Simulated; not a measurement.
# The Hf2NOS MXene monolayer between two gates, part 2 of 2

How does the Hf2NOS MXene monolayer take up charge from its gate?

Plane-wave DFT, PBE-D3(BJ), built-in PAW.

So far. Step 9 (Gated layer, added electrons 2×10¹³ per cm²): Against the uncharged case this takes +0.78 V.

**10. Gated layer, added electrons 6×10¹³ per cm²**

input.yaml reads:

```yaml
crystal:
  lattice:
    - [3.2892523702, 0.0, 0.0]
    - [-1.6446261851, 2.848576112, 0.0]
    - [0.0, 0.0, 40.7705263561]
  atoms:
    - { symbol: S, position: [0.3333333333, 0.6666666667, 0.4365898994] }
    - { symbol: Hf, position: [0.6666666667, 0.3333333333, 0.4755757435] }
    - { symbol: "N", position: [0.0, 0.0, 0.5086890184] }
    - { symbol: Hf, position: [0.3333333333, 0.6666666667, 0.5400444534] }
    - { symbol: O, position: [0.6666666667, 0.3333333333, 0.5634101006] }
  periodic: [true, true, false]
  symmetry: { detect: true }
total_charge: -0.056218
kpoints:
  mp_grid: { grid: [54, 54, 1] }
  band_path:
    path: [[0, 0, 0], [0.5, 0, 0], [0.33333333, 0.33333333, 0], [0, 0, 0]]
    npoints: 16
hamiltonian:
  xc: pbe
  dispersion: d3bj
scf:
  occupations: { method: fermi_dirac, width: 0.02585 }
  convergence: { dr2_threshold: 1.0e-10 }
output:
  forces: true
  eigenvalues: true
  dos: { projected: true, e_range: [-3, 3], de: 0.01 }
  write_potential: true
  write_density: true
  volumetric_format: npy
  elf: true
external_charges:
  - { charge: 0, barrier: 10, axis: 3, height: 26.471, sigma: 0.25 }
  - { charge: 0.028109, axis: 3, height: 27.971, sigma: 0.5 }
  - { charge: 0, barrier: 10, axis: 3, height: 14.3, sigma: 0.25 }
  - { charge: 0.028109, axis: 3, height: 12.8, sigma: 0.5 }
```

The run is started by

```bash
> dft run input.yaml --threads 4 --pin off --max-ram 12288MiB --backend cpu --events-out ev --progress --plain --runs-dir out
```

Run time: 4.1 min. Hardware: 4 threads of Arm Neoverse V1, shared host; peak memory 2.8 GiB; 17 min of CPU time.

The density of states has structure finer than the step of the table below, so its rows give means over 0.1 eV, whole bins alone (the curve runs from -3 to 1.99 eV). Peaks (eV: height): -2.91: 9.68, -1.93: 3.35, 0.31: 2.07, 0.77: 2.60, 1.81: 5.22.

Density of states against energy, zero at the Fermi level; means over each step:

```
energy (eV)  density of states (states/eV a cell)
       -2.9                                  5.33
       -2.8                                  1.80
       -2.7                                  1.62
       -2.6                                  1.57
       -2.5                                  1.56
       -2.4                                  1.58
       -2.3                                  1.62
       -2.2                                  1.69
       -2.1                                  1.81
       -2.0                                  2.11
       -1.9                                  2.43
       -1.8                                  1.57
       -1.7                                  1.21
       -1.6                                 0.938
       -1.5                                 0.729
       -1.4                                 0.576
       -1.3                                 0.466
       -1.2                                 0.381
       -1.1                                 0.433
       -1.0                                 0.774
       -0.9                                 0.801
       -0.8                                 0.841
       -0.7                                 0.884
       -0.6                                 0.931
       -0.5                                 0.977
       -0.4                                  1.02
       -0.3                                  1.07
       -0.2                                  1.11
       -0.1                                  1.15
        0.0                                  1.21
        0.1                                  1.27
        0.2                                  1.38
        0.3                                  1.68
        0.4                                  1.26
        0.5                                  1.04
        0.6                                 0.788
        0.7                                  1.38
        0.8                                  1.94
        0.9                                  1.53
        1.0                                  1.41
        1.1                                  1.37
        1.2                                  1.30
        1.3                                  1.29
        1.4                                  1.36
        1.5                                  1.61
        1.6                                  1.50
        1.7                                  1.96
        1.8                                  4.09
        1.9                                  2.42
```

Against the uncharged case this takes +2.32 V.

**11. The series together**

This step: plane-wave DFT, PBE-D3(BJ), built-in PAW; charging by gates.

The potential behind each gate is read from every run and counted from the uncharged case.

Voltage on the gate against the layer's Fermi level, from the uncharged case, mean of the two gates. The gate voltage by added electrons:

```
added electrons (10¹³ per cm²)  gate voltage (V)
                        -11.00             -4.32
                         -7.00             -2.74
                         -4.00             -1.56
                         -2.00            -0.779
                         -1.00            -0.389
                          0.00                 0
                          2.00             0.776
                          6.00              2.32
```

Charge step over voltage step between neighbouring densities. Table of total capacitance by added electrons:

| added electrons (10¹³ per cm²) | total capacitance (µF/cm²) |
| --- | --- |
| -9.00 | 4.06 |
| -5.50 | 4.08 |
| -3.00 | 4.10 |
| -1.50 | 4.11 |
| -0.50 | 4.12 |
| 1.00 | 4.13 |
| 4.00 | 4.15 |

By hand: 10¹³ electrons per cm² are 0.001 e/Å², which by Gauss's law end a field of 0.181 V/Å. At 11×10¹³ holes per cm², shared by two gates, the field towards a gate is 0.995 V/Å, which over the 5 Å from the outer atoms would drop 4.98 V; the run needs 4.32 V.

**12. Relaxing the charged layer, added electrons 6×10¹³ per cm²**

This step: plane-wave DFT, PBE-D3(BJ), built-in PAW.

The charge changes the bonds and the gates pull on the outer atoms, so the atoms are relaxed, with one height held.

input.yaml, the sections that differ from step 10:

```yaml
kpoints:
  mp_grid: { grid: [18, 18, 1] }
scf:
  occupations: { method: fermi_dirac, width: 0.05 }
  convergence: { dr2_threshold: 1.0e-09 }
relax:
  f_tol: 0.003
  max_steps: 50
  constraints: [{ site: 2, fix: z }]
output:
  write_potential: true
  write_density: true
  volumetric_format: npy
# crystal, total_charge, hamiltonian, external_charges: as in step 10
```

Run time: 89 s. Hardware: 4 threads; peak memory 0.98 GiB; 5.8 min of CPU time.

The steps of the relaxation:

```csv
step,energy less that of the first step (eV),largest force component (eV/Å)
1,0.0000,0.3395
2,-0.0018,0.2066
3,-0.0028,0.0087
4,-0.0028,0.0037
5,-0.0028,0.0001
```

Forces are held to the 6 operations that the run works with; a distortion that breaks them can't arise in this run.

The atoms that moved most (Å):

| atom | dx | dy | dz | length |
| --- | --- | --- | --- | --- |
| O5 | 0.000 | 0.000 | 0.012 | 0.012 |
| Hf4 | 0.000 | 0.000 | -0.006 | 0.006 |

Final coordinates:

```xyz
5
Lattice="3.2893 0.0000 0.0000 -1.6446 2.8486 0.0000 0.0000 0.0000 40.7705" Properties=species:S:1:pos:R:3
S     0.0000    1.8991   17.7996
Hf    1.6446    0.9495   19.3938
N     0.0000    0.0000   20.7395
Hf    0.0000    1.8991   22.0118
O     1.6446    0.9495   22.9826
```

This step gave:

```
energy at zero smearing                                                             : -33305.2131 eV
potential beyond the upper barrier and gate, less the barrier, from the Fermi level : 2.155 eV
```

The relaxation took 5 steps and lowered the energy by 0.0028 eV; the largest force on the free atoms ends at 6.5e-5 eV/Å.

**13. Relaxing the charged layer, added electrons 2×10¹³ per cm²**

Edit input.yaml of step 12 so:

```diff
@@ -13,3 +13,3 @@
   symmetry: { detect: true }
-total_charge: -0.056218
+total_charge: -0.01874
 kpoints:
@@ -28,5 +28,5 @@
   - { charge: 0, barrier: 10, axis: 3, height: 26.471, sigma: 0.25 }
-  - { charge: 0.028109, axis: 3, height: 27.971, sigma: 0.5 }
+  - { charge: 0.00937, axis: 3, height: 27.971, sigma: 0.5 }
   - { charge: 0, barrier: 10, axis: 3, height: 14.3, sigma: 0.25 }
-  - { charge: 0.028109, axis: 3, height: 12.8, sigma: 0.5 }
+  - { charge: 0.00937, axis: 3, height: 12.8, sigma: 0.5 }
 output:
```

Wall time 72 s (4 threads); peak memory 0.97 GiB; 4.7 min of CPU time.

No atom moved by 0.005 Å in the relaxation.

This step gave:

```yaml
energy_at_zero_smearing: -33305.0806 eV
potential_beyond_the_upper_barrier_and_gate_less_the_barrier_from_the_fermi_level: 3.653 eV
```

The relaxation took 4 steps and lowered the energy by 3.3e-4 eV; the largest force on the free atoms ends at 0.0019 eV/Å.

**14. Varying the input: scf.convergence.dr2_threshold = 1e-06**

A run with a changed input: it repeats the earlier run at -1 × 10¹³ added electrons per cm² with scf.convergence.dr2_threshold from 1e-10 to 1e-06.

input.yaml, the sections that differ from step 13:

```yaml
total_charge: 0.00937
kpoints:
  mp_grid: { grid: [54, 54, 1] }
scf:
  occupations: { method: fermi_dirac, width: 0.02585 }
  convergence: { dr2_threshold: 1.0e-06 }
output:
  forces: true
  eigenvalues: true
  write_potential: true
  write_density: true
  volumetric_format: npy
external_charges:
  - { charge: 0, barrier: 10, axis: 3, height: 26.471, sigma: 0.25 }
  - { charge: -0.004685, axis: 3, height: 27.971, sigma: 0.5 }
  - { charge: 0, barrier: 10, axis: 3, height: 14.3, sigma: 0.25 }
  - { charge: -0.004685, axis: 3, height: 12.8, sigma: 0.5 }
# crystal, hamiltonian: as in step 13
# relax: removed
```

The job ended after 3.3 min (4 threads; peak memory 2.8 GiB).

Numbers from this step:

* energy at zero smearing: -33304.9506 eV
* potential beyond the upper barrier and gate, less the barrier, from the Fermi level: 4.817 eV

```
                                                                                quantity  this run  earlier run  difference
potential beyond the upper barrier and gate, less the barrier, from the Fermi level (eV)     4.817        4.818     -4.0e-4
```

Nothing in the table moves by 0.01 in its unit. The run took 10 SCF cycles against 13.

**15. The same run with other settings**

Another changed input: it repeats the earlier run at -1 × 10¹³ added electrons per cm² with scf.occupations.method from fermi_dirac to methfessel_paxton, scf.occupations.width from 0.02585 to 0.15, scf.n_extra_bands to 1 and basis.ecutwfc to 29.4 Ry.

Edit input.yaml of step 14 so:

```diff
@@ -20,4 +20,5 @@
 scf:
-  occupations: { method: fermi_dirac, width: 0.02585 }
-  convergence: { dr2_threshold: 1.0e-06 }
+  occupations: { method: methfessel_paxton, width: 0.15 }
+  convergence: { dr2_threshold: 1.0e-10 }
+  n_extra_bands: 1
 output:
@@ -33 +34,3 @@
   - { charge: -0.004685, axis: 3, height: 12.8, sigma: 0.5 }
+basis:
+  ecutwfc: "29.4 Ry"
```

It took 3 min on 4 threads; peak memory 2.4 GiB; 12 min of CPU time.

Numbers from this step:

| Property | Result |
| --- | --- |
| potential beyond the upper barrier and gate, less the barrier, from the Fermi level | 4.819 eV |

```csv
quantity,this run,earlier run,difference
"potential beyond the upper barrier and gate, less the barrier, from the Fermi level (eV)",4.819,4.818,0.0012
```

Nothing in the table moves by 0.01 in its unit.

**16. Results**

```yaml
gap_with_uncharged_gates: none
gate_voltage_at_11x1e13_holes_per_cm2: -4.32 V
gate_voltage_at_6x1e13_electrons_per_cm2: +2.32 V
total_capacitance_near_9x1e13_holes_per_cm2: 4.06 µF/cm²
```

**Reading.** Putting 11×10¹³ holes per cm² on the layer takes -4.32 V on the gates; how far the Fermi level moves against the bands is taken for single layers without spin and with an even electron count alone. Plates 5 Å apart on both sides would give 3.54 µF/cm² in vacuum; the computed total runs from 4.1 to 4.15 µF/cm². A value over that of the plates means that the screening charge has its centre outside the outer atoms; a low density of states works the other way. Few carriers sample few k-points, so the slopes at the lowest densities depend on the mesh and on the temperature. The gates are charged sheets behind model barriers, not atoms. The first relaxation ran with spin and lost its moment, and the later runs have none; other magnetic states were not tried. Spin-orbit coupling is left out, which matters for the bands of elements this heavy. The MXene's terminations sit over the metal atoms of its far layer; the site over carbon or nitrogen, which some compounds prefer, was not run.

[Logs are printed without paths, hosts, clocks, repeated set-up lines and the standing remarks that a program may print on its own settings, such as how far it seeks lower states.]

[Hosts, paths, dates, database ids (printed as entryN), source tags and the programs' standing remarks are cut or masked in the printed files.]

[Maps of the electrostatic potential energy from the program leave out the sawtooth potential of an applied field or a dipole correction, so their vacuum need not be flat; planar profiles and work functions include it.]

[The density of states shown here was stored with 400 of the rows of the run's finer table, so its peaks can read low, often by over a quarter, or be missed, and its means over a window can be off by a tenth or more.]
